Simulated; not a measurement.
## Structural relaxation of random alloy of the monolayer 2H MoS2-MoSe2 line, x = 0.24 (75 atoms)

How does random alloy of the monolayer 2H MoS2-MoSe2 line, x = 0.24 (75 atoms) relax, and what do bonds, charges and levels look like afterwards?

Method: Kohn-Sham DFT, PBE, PAW (set soft_2, large core), plane waves.

**1. The structure**

The cell holds 75 atoms: 25 Mo, 38 S and 12 Se. Cell: a = 16.075 Å, b = 16.075 Å, c = 18.500 Å, α = 90.0°, β = 90.0°, γ = 120.0°. It derives from MoS2 (monolayer 2H MoS2-MoSe2) and MoSe2, repeated 5×5×1. Monolayer 2H MoS2-MoSe2: 75 atoms, 12 of 50 S sites given to Se at random, cell and internal coordinates interpolated linearly between the end members (Vegard's rule); not relaxed, displaced by a Gaussian of 0.02 Å. Lattice constants are starting values near those of PBE. Vacuum lies along c.

Limits known from the start: The host structure and its lattice constant were typed by rule, without a check against the phase diagram. Only the Γ point is sampled in the main run, in a cell whose shortest periodic width is 14 Å.

**2. Single point at the start**

A single point comes first, to see the forces before anything moves.

input.yaml reads:

```yaml
crystal:
  lattice:
    - [16.075, 0.0, 0.0]
    - [-8.0375, 13.92136, 0.0]
    - [0.0, 0.0, 18.5]
  atoms:
    - { symbol: Mo, position: [0.00158, 0.99912, 0.49943] }
    - { symbol: S, position: [0.13262, 0.06791, 0.58353] }
    - { symbol: S, position: [0.13496, 0.06557, 0.41433] }
    - { symbol: Mo, position: [0.00074, 0.2021, 0.49777] }
    - { symbol: S, position: [0.13266, 0.26611, 0.58724] }
    - { symbol: S, position: [0.13184, 0.26642, 0.41304] }
    - { symbol: Mo, position: [0.00047, 0.40084, 0.49881] }
    - { symbol: Se, position: [0.13541, 0.46796, 0.58656] }
    - { symbol: S, position: [0.13396, 0.46568, 0.41385] }
    - { symbol: Mo, position: [0.99864, 0.59962, 0.50057] }
    - { symbol: S, position: [0.13219, 0.6661, 0.58527] }
    - { symbol: S, position: [0.1318, 0.6657, 0.41397] }
    - { symbol: Mo, position: [0.99878, 0.80034, 0.50179] }
    - { symbol: Se, position: [0.13412, 0.86639, 0.58505] }
    - { symbol: S, position: [0.13362, 0.8691, 0.41404] }
    - { symbol: Mo, position: [0.19934, 0.00027, 0.50227] }
    - { symbol: S, position: [0.33393, 0.06755, 0.58634] }
    - { symbol: Se, position: [0.33207, 0.06503, 0.41361] }
    - { symbol: Mo, position: [0.20016, 0.20084, 0.50091] }
    - { symbol: S, position: [0.3347, 0.26708, 0.58697] }
    - { symbol: S, position: [0.33329, 0.26847, 0.41454] }
    - { symbol: Mo, position: [0.19998, 0.4007, 0.49992] }
    - { symbol: S, position: [0.33583, 0.46885, 0.58838] }
    - { symbol: S, position: [0.33056, 0.46459, 0.41344] }
    - { symbol: Mo, position: [0.20083, 0.60126, 0.50034] }
    - { symbol: S, position: [0.3306, 0.66623, 0.58691] }
    - { symbol: S, position: [0.33417, 0.66776, 0.41375] }
    - { symbol: Mo, position: [0.19988, 0.80027, 0.50044] }
    - { symbol: S, position: [0.33367, 0.86684, 0.58529] }
    - { symbol: S, position: [0.33389, 0.86684, 0.41521] }
    - { symbol: Mo, position: [0.40162, 0.00027, 0.49959] }
    - { symbol: Se, position: [0.53284, 0.06728, 0.5861] }
    - { symbol: S, position: [0.53294, 0.06673, 0.41332] }
    - { symbol: Mo, position: [0.40055, 0.19936, 0.50132] }
    - { symbol: S, position: [0.53426, 0.26752, 0.58483] }
    - { symbol: S, position: [0.53408, 0.26773, 0.41296] }
    - { symbol: Mo, position: [0.39969, 0.40005, 0.49852] }
    - { symbol: S, position: [0.53433, 0.46788, 0.58508] }
    - { symbol: S, position: [0.53283, 0.46478, 0.41394] }
    - { symbol: Mo, position: [0.3988, 0.60161, 0.50044] }
    - { symbol: S, position: [0.53275, 0.66555, 0.58739] }
    - { symbol: S, position: [0.53445, 0.664, 0.41532] }
    - { symbol: Mo, position: [0.40227, 0.80049, 0.4987] }
    - { symbol: S, position: [0.53428, 0.86641, 0.58536] }
    - { symbol: Se, position: [0.5322, 0.86746, 0.41484] }
    - { symbol: Mo, position: [0.5996, 0.00075, 0.49876] }
    - { symbol: Se, position: [0.73436, 0.06673, 0.58581] }
    - { symbol: Se, position: [0.73383, 0.06791, 0.4148] }
    - { symbol: Mo, position: [0.60076, 0.2002, 0.50008] }
    - { symbol: S, position: [0.73427, 0.267, 0.58675] }
    - { symbol: S, position: [0.7312, 0.26317, 0.41511] }
    - { symbol: Mo, position: [0.60304, 0.40063, 0.49989] }
    - { symbol: S, position: [0.73308, 0.4665, 0.58603] }
    - { symbol: S, position: [0.73157, 0.46592, 0.41291] }
    - { symbol: Mo, position: [0.6001, 0.59957, 0.50054] }
    - { symbol: S, position: [0.73382, 0.66808, 0.58624] }
    - { symbol: S, position: [0.7347, 0.66394, 0.41329] }
    - { symbol: Mo, position: [0.60294, 0.80363, 0.49973] }
    - { symbol: Se, position: [0.73323, 0.86634, 0.58745] }
    - { symbol: S, position: [0.73346, 0.86764, 0.41364] }
    - { symbol: Mo, position: [0.79864, 0.00045, 0.50054] }
    - { symbol: S, position: [0.93486, 0.06651, 0.58535] }
    - { symbol: Se, position: [0.93421, 0.06701, 0.41429] }
    - { symbol: Mo, position: [0.80074, 0.20167, 0.5004] }
    - { symbol: S, position: [0.9365, 0.26826, 0.58673] }
    - { symbol: Se, position: [0.93174, 0.26753, 0.41444] }
    - { symbol: Mo, position: [0.80176, 0.4015, 0.49957] }
    - { symbol: Se, position: [0.93395, 0.46586, 0.58813] }
    - { symbol: S, position: [0.93041, 0.46414, 0.4122] }
    - { symbol: Mo, position: [0.79809, 0.59839, 0.50211] }
    - { symbol: S, position: [0.93196, 0.66474, 0.58722] }
    - { symbol: S, position: [0.93172, 0.66489, 0.41493] }
    - { symbol: Mo, position: [0.80046, 0.79938, 0.50152] }
    - { symbol: Se, position: [0.93466, 0.86899, 0.58656] }
    - { symbol: S, position: [0.93535, 0.86682, 0.41267] }
kpoints:
  mp_grid: { grid: [1, 1, 1] }
hamiltonian:
  xc: pbe
  pseudopotentials: { kind: paw, core: large }
scf:
  occupations: { method: fermi_dirac, width: 0.025 }
output:
  forces: true
```

Command:

```console
> dft run input.yaml --threads 5 --pin off --max-ram 76800MiB --backend cuda --events-out ev --progress --plain --runs-dir out
```

Numbers of over 12 decimals in the logs are rounded to 6 here.

The log of the run:

```text
Engine: dft, x86_64-unknown-linux-gnu
Pseudopotentials: kind: paw
Pseudopotential: Mo, paw, valence charge 14, recommended cutoff 420 eV (normal), Mo.paw
Pseudopotential: S, paw, valence charge 6, recommended cutoff 420 eV (normal), S.paw
Pseudopotential: Se, paw, valence charge 6, recommended cutoff 420 eV (normal), Se.paw#standard-large-core
[... 5 lines on functional and potentials left out ...]
device memory: the entry about to start is reckoned to put 6.9 GiB on a device that reports 15.4 GiB free
GPU FFT provider: cuFFT
GPU libraries: cuBLAS 13.8.2, cuFFT 12.4.0, cuSOLVER 12.3.4
Crystal: 75 atoms, lattice volume = 4140.038 Å³
Basis set: ecut = 420 eV, 80845 PW (Γ), exchange–correlation on 216×216×250 points (8 copies of the dense FFT grid, shifted against one another)
Bands: 400, of which v1, the nominal top of the filled ones, is band 325 counted from 1 (324 counted from 0)
Symmetry: 1 space group operations
Space group: P1 (ITA 1), of the structure as read, at distance tolerance 1.6e-4 Å
k-points: 1
[... 7 lines on functional and potentials left out ...]
Initial density: superposition of atomic densities (neutral atoms: chi_scale 0, normalization atom)
Initial wavefunctions: pseudopotential atomic-orbital guess
GPU buffer pool allocated for 1458000 grid points (all kernels)
GPU transforms: local potential and band sums: pruned to the plane-wave sphere, on 108×108×125
Functional: x = pbe(κ = 0.804, μ = 0.219515), c = pbe(β = 0.066725)
SCF iter   1: F=—  HF=-189212.178235 eV  |F-HF|=—  |Δ(HF+E_count)|=         —  Δρ=4.94e-2  dr2=1.58e2  ethr=3.10e-3  ⟨swp⟩=9.0  Hψ=1885  notcnv=0
preconditioner: auto → Resta (q_TF=auto, 2.004 Å⁻¹)  ε∞=3.1  [insulator: Δε(μ)=1.861 eV  Ē_g=8.356 eV  σ=0.025 eV  W_gap=1.00  n_scr=562 (ndim 8)  ℏωp=12.2 eV  f_vac=0.622  D(μ)=0.00/eV (n_scr^D=0)  ε∞_Penn≈3.1  vacuum switching on, ρ_ref=5.1e-3 e/Å³]
SCF iter   2: F=—  HF=-189193.734356 eV  |F-HF|=—  |Δ(HF+E_count)|=    1.84e1  Δρ=3.15e-2  dr2=1.28e2  ethr=3.10e-3  ⟨swp⟩=4.0  Hψ=944  notcnv=0  defer=66
SCF iter   3: F=—  HF=-189178.966756 eV  |F-HF|=—  |Δ(HF+E_count)|=    1.48e1  Δρ=1.28e-2  dr2=7.09e0  ethr=3.10e-3  ⟨swp⟩=4.0  Hψ=728  notcnv=0  defer=28
automatic band count: iteration 3 solves 377 bands in place of 400: the levels show a gap, and the empty bands left out lie too high to hold charge; the band table lists the bands solved (type scf.n_extra_bands for more)
SCF iter   4: F=—  HF=-189178.473181 eV  |F-HF|=—  |Δ(HF+E_count)|=   4.94e-1  Δρ=8.96e-3  dr2=1.29e1  ethr=1.09e-3  ⟨swp⟩=5.0  Hψ=1243  notcnv=0  defer=42
SCF iter   5: F=—  HF=-189177.393480 eV  |F-HF|=—  |Δ(HF+E_count)|=    1.08e0  Δρ=2.83e-3  dr2=4.09e-1  ethr=1.09e-3  ⟨swp⟩=4.0  Hψ=989  notcnv=0  defer=28
SCF iter   6: F=—  HF=-189177.355686 eV  |F-HF|=—  |Δ(HF+E_count)|=   3.78e-2  Δρ=1.55e-3  dr2=2.62e-1  ethr=6.29e-5  ⟨swp⟩=4.0  Hψ=782  notcnv=0  defer=28
SCF iter   7: F=—  HF=-189177.337047 eV  |F-HF|=—  |Δ(HF+E_count)|=   1.86e-2  Δρ=8.68e-4  dr2=6.64e-2  ethr=4.02e-5  ⟨swp⟩=3.0  Hψ=529  notcnv=0  defer=28
SCF iter   8: F=—  HF=-189177.330070 eV  |F-HF|=—  |Δ(HF+E_count)|=   6.98e-3  Δρ=2.43e-4  dr2=3.43e-3  ethr=1.02e-5  ⟨swp⟩=2.0  Hψ=524  notcnv=0  defer=28
SCF iter   9: F=—  HF=-189177.329414 eV  |F-HF|=—  |Δ(HF+E_count)|=   6.56e-4  Δρ=2.57e-4  dr2=5.73e-3  ethr=5.27e-7  ⟨swp⟩=2.0  Hψ=674  notcnv=0  defer=28
SCF iter  10: F=—  HF=-189177.329808 eV  |F-HF|=—  |Δ(HF+E_count)|=   3.94e-4  Δρ=1.28e-4  dr2=2.20e-3  ethr=5.27e-7  ⟨swp⟩=3.0  Hψ=581  notcnv=0  defer=28
SCF iter  11: F=—  HF=-189177.330152 eV  |F-HF|=—  |Δ(HF+E_count)|=   3.44e-4  Δρ=5.21e-5  dr2=2.50e-4  ethr=3.38e-7  ⟨swp⟩=3.0  Hψ=592  notcnv=0  defer=28
SCF iter  12: F=—  HF=-189177.328824 eV  |F-HF|=—  |Δ(HF+E_count)|=   1.33e-3  Δρ=1.67e-5  dr2=1.45e-5  ethr=3.84e-8  ⟨swp⟩=3.0  Hψ=555  notcnv=0  defer=28
SCF iter  13: F=—  HF=-189177.329254 eV  |F-HF|=—  |Δ(HF+E_count)|=   4.30e-4  Δρ=1.05e-5  dr2=5.11e-6  ethr=2.23e-9  ⟨swp⟩=3.0  Hψ=627  notcnv=0  defer=28
SCF iter  14: F=—  HF=-189177.329256 eV  |F-HF|=—  |Δ(HF+E_count)|=   1.77e-6  Δρ=7.52e-6  dr2=6.73e-6  ethr=7.86e-10  ⟨swp⟩=2.0  Hψ=650  notcnv=0  defer=28
SCF iter  15: F=—  HF=-189177.329256 eV  |F-HF|=—  |Δ(HF+E_count)|=   2.92e-7  Δρ=3.57e-6  dr2=5.54e-7  ethr=7.86e-10  ⟨swp⟩=2.0  Hψ=511  notcnv=0  defer=28
SCF iter  16: F=—  HF=-189177.329256 eV  |F-HF|=—  |Δ(HF+E_count)|=   5.21e-8  Δρ=1.56e-6  dr2=2.17e-7  ethr=8.52e-11  ⟨swp⟩=3.0  Hψ=616  notcnv=0  defer=28
SCF iter  17: F=—  HF=-189177.329256 eV  |F-HF|=—  |Δ(HF+E_count)|=   2.40e-8  Δρ=1.64e-6  dr2=3.21e-7  ethr=1.54e-11  ⟨swp⟩=5.0  Hψ=1238  notcnv=0
SCF iter  18: F=-189177.329256 eV  HF=-189177.329256 eV  |F-HF|=6.98e-10  |Δ(HF+E_count)|=   2.48e-8  Δρ=3.51e-7  dr2=6.99e-9  ethr=1.54e-11  ⟨swp⟩=3.0  Hψ=1390  notcnv=0
SCF 1 converged in 18 iterations: F = -189177.329256 eV  dr2 = 6.99e-9
  greatest PAW one-centre occupation: 0.998 electrons in one spin orbital (limit 2), on the Mo atom at site 45 (counted from 0), in its partial waves of l = 0
SCF converged after 18 iterations
Free energy (F): -189177.329256 eV
Harris-Foulkes:  -189177.329256 eV  (|F-HF|=6.98e-10)
Internal energy: -189177.329256 eV  (E = F + TS)
E sigma→0 (E₀):  -189177.329256 eV
Fermi energy:    0.423389 eV
--- Per-component energies (eV) ---
  E_band       = -10811.211797
  E_kinetic    = 16298.869844
  E_local      = -349043.521716  (includes V_loc(G=0)·N_el)
  E_nonlocal   = 5288.856608
  E_hartree    = 165280.665035
  E_xc         = -10569.903899
  E_vxc        = -10037.504251  (∫ρ·V_xc dr)
  E_paw        = -129290.946574  (= ΣΔE_a)
  E_vpaw       = -3879.231286  (= ΣTr[D̂ρ^β])
  E_aug_tail   = 0.001149  (compensation charges beyond the density's cutoff)
  E_ewald      = 112858.650297
  E_smearing   = -0.000000  (= −TS)
  E_closure    = 0.000000  (closes the sum)
  Σ components = -189177.329256   (vs F -189177.329256, Δ=0.00e0)
--- Forces (eV/Å), atoms counted from 1 ---
  atom   1  Mo     0.18922653     0.72092016    -0.40447554
  atom   2  S      0.13097628     0.09391690     0.29701294
  atom   3  S     -0.15836497     0.31216691     0.56987251
  atom   4  Mo     1.03621610     0.07153248     2.65116939
  atom   5  S      0.01847598     0.19368891    -1.00798758
  atom   6  S      0.34133963     0.16298282     0.69627469
  atom   7  Mo     0.01538643     0.25651906    -0.05078085
  atom   8  Se    -0.22750229    -0.10913573     1.73004115
  atom   9  S     -0.09820482     0.36895041     0.53884553
  atom  10  Mo     0.20964577     0.41752673    -1.06675662
  atom  11  S      0.04690838     0.13439793    -0.40397508
  atom  12  S     -0.01470419     0.12266621     0.75969548
  atom  13  Mo     0.41776412    -1.23303558    -2.46668451
  atom  14  Se    -0.13820660    -0.10809895     2.80439703
[...]
atom  74  Se    -0.12028754    -0.23709249     2.35510199
  atom  75  S     -0.24650748    -0.16557314     0.96615534
  max |Σ_I F_I| component: 2.87e-5 eV/Å
```

It took 5.9 s on 1 × NVIDIA H100 80GB HBM3 with 5 threads of AMD EPYC 7R13 (Zen 3), shared host; peak memory 1.7 GiB; 11 s of CPU time.

That memory is the host's; the program planned up to 6.9 GiB on the GPU.

The program notes that potentials were chosen by core size.

Read from the output:

| Item | Value |
| --- | --- |
| free energy | -189177.3293 eV |
| free energy per atom | -2522.3644 eV/atom |
| SCF cycles | 18 |
| r.m.s. force component | 0.8076 eV/Å |
| longest force | 2.935 eV/Å |
| Fermi energy | 0.4234 eV |

The r.m.s. force component of 0.81 eV/Å sets the starting point.

Length of the force by element:

```
element  coordination  atoms  mean length of the force (eV/Å)  spread  least  most
     Mo           all     25                             1.42   0.733  0.262  2.85
      S           all     38                            0.744   0.246  0.309  1.34
     Se           all     12                             2.17   0.476   1.37  2.94
```

**3. Relaxation**

With the cell held, the atoms are moved downhill towards a nearby minimum.

input.yaml: that of step 2 with these lines changed.

```diff
@@ -16 +16,4 @@
   forces: true
+relax:
+  f_tol: 0.04
+  max_steps: 150
```

The log of the run:

```text
[...]
GPU FFT provider: cuFFT
GPU libraries: cuBLAS 13.8.2, cuFFT 12.4.0, cuSOLVER 12.3.4
Crystal: 75 atoms, lattice volume = 4140.038 Å³
Basis set: ecut = 420 eV, 80845 PW (Γ), exchange–correlation on 216×216×250 points (8 copies of the dense FFT grid, shifted against one another)
Bands: 400, of which v1, the nominal top of the filled ones, is band 325 counted from 1 (324 counted from 0)
Symmetry: 1 space group operations
[...]
k-points: 1
[...]
GPU buffer pool allocated for 1458000 grid points (all kernels)
[...]
SCF iter   1: F=—  HF=-189212.178186 eV  |F-HF|=—  |Δ(HF+E_count)|=         —  Δρ=4.94e-2  dr2=1.58e2  ethr=3.10e-3  ⟨swp⟩=9.0  Hψ=1885  notcnv=0
[...]
SCF iter  12: F=-189177.329249 eV  HF=-189177.329254 eV  |F-HF|=5.58e-6  |Δ(HF+E_count)|=   1.92e-5  Δρ=1.74e-5  dr2=1.70e-5  ethr=6.15e-9  ⟨swp⟩=3.0  Hψ=1466  notcnv=0
SCF 1 converged in 12 iterations: F = -189177.329249 eV  dr2 = 1.70e-5
[...]
relax step   1: F+E_penalty+E_count = -189177.32924850 eV  Δ(F+E_penalty+E_count) = +0.000e0 eV  max|allowed force component| = 2.872e0 eV/Å  Δτ_max = 0.0000 Å  (12 SCF iters, dr2 threshold 4.00e-5 eV, accepted)
[...]
relax step   2: F+E_penalty+E_count = -189180.07756660 eV  Δ(F+E_penalty+E_count) = -2.748e0 eV  max|allowed force component| = 9.718e-1 eV/Å  Δτ_max = 0.1953 Å  (8 SCF iters, dr2 threshold 1.00e-4 eV, accepted)
[...]
relax step   3: F+E_penalty+E_count = -189180.44469921 eV  Δ(F+E_penalty+E_count) = -3.671e-1 eV  max|allowed force component| = 1.810e-1 eV/Å  Δτ_max = 0.0935 Å  (8 SCF iters, dr2 threshold 5.90e-5 eV, accepted)
[...]
relax step   4: F+E_penalty+E_count = -189180.45070358 eV  Δ(F+E_penalty+E_count) = -6.004e-3 eV  max|allowed force component| = 1.086e-2 eV/Å  Δτ_max = 0.0133 Å  (7 SCF iters, dr2 threshold 2.05e-6 eV, accepted)
[...]
relax step   5: F+E_penalty+E_count = -189180.45070388 eV  Δ(F+E_penalty+E_count) = -2.949e-7 eV  max|allowed force component| = 1.094e-2 eV/Å  Δτ_max = 0.0000 Å  (4 SCF iters, accepted)
SCF converged after 4 iterations
Free energy (F): -189180.450704 eV
[...]
Internal energy: -189180.450704 eV  (E = F + TS)
E sigma→0 (E₀):  -189180.450704 eV
Fermi energy:    0.479429 eV
[...]
--- Forces (eV/Å), atoms counted from 1 ---
  atom   1  Mo     0.00067657    -0.00401584    -0.00235493
  atom   2  S     -0.00051546     0.00198354    -0.00166127
  atom   3  S     -0.00126272    -0.00343323    -0.00106454
  atom   4  Mo     0.00725064     0.00567945     0.00449315
  atom   5  S     -0.00260489    -0.00061162     0.00104989
  atom   6  S     -0.00261746     0.00064653    -0.00229479
  atom   7  Mo    -0.00234292    -0.00242884     0.00023123
  atom   8  Se    -0.00153428    -0.00319904    -0.00271471
  atom   9  S     -0.00044608    -0.00058205     0.00428948
  atom  10  Mo    -0.00071182     0.00116792     0.00058949
  atom  11  S      0.00027801     0.00056575     0.00062555
  atom  12  S     -0.00065939     0.00013688     0.00074851
  atom  13  Mo    -0.00040961     0.00086174    -0.00136326
  atom  14  Se     0.00140354     0.00071958     0.00206458
[...]
atom  74  Se    -0.00265360     0.00100058     0.00228129
  atom  75  S      0.00000353     0.00152356     0.00119270
  max |Σ_I F_I| component: 3.15e-5 eV/Å
--- Relaxed structure (5 steps of the walk, 5 accepted, 0 SCFs on fresh bases) ---
  F+E_penalty+E_count = -189180.45070388 eV   max|allowed force component| = 1.094e-2 eV/Å
  atoms:
    - { symbol: Mo, position: [0.00225342, 1.000750, 0.499987] }
    - { symbol: S, position: [0.135312, 0.069332, 0.583464] }
    - { symbol: S, position: [0.133837, 0.066529, 0.415173] }
    - { symbol: Mo, position: [0.0025682, 0.201445, 0.497303] }
[...]
- { symbol: S, position: [0.933344, 0.864619, 0.419107] }
```

Run time: 11 s. Hardware: 1 × NVIDIA H100 80GB HBM3 with 5 threads; peak memory 1.7 GiB.

That memory is the host's; the program planned up to 6.9 GiB on the GPU.

Relaxation path:

```
step  energy less that of the first step (eV)  largest force component (eV/Å)
   1                                   0.0000                          2.8716
   2                                  -2.7483                          0.9718
   3                                  -3.1155                          0.1810
   4                                  -3.1215                          0.0109
   5                                  -3.1215                          0.0109
```

The atoms that moved most (Å):

```
atom      dx      dy      dz  length
Se66   0.032   0.037  -0.166   0.173
Se14   0.009   0.021   0.171   0.173
Se45   0.017  -0.036  -0.168   0.172
Se63   0.025  -0.022  -0.165   0.168
Se74  -0.003  -0.020   0.149   0.150
Se18   0.001   0.024  -0.145   0.147
 S69   0.016   0.067   0.123   0.141
 Se8   0.009  -0.021   0.135   0.137
```

The relaxation changed the energy by -41.6 meV/atom, and atoms moved by 0.082 Å r.m.s., 0.17 Å at most.

[end of part 1 of 3]

[Logs are printed without paths, hosts, clocks, repeated set-up lines and the standing remarks that a program may print on its own settings, such as how far it seeks lower states.]

[Hosts, paths, dates, database ids (printed as entryN), source tags and the programs' standing remarks are cut or masked in the printed files.]
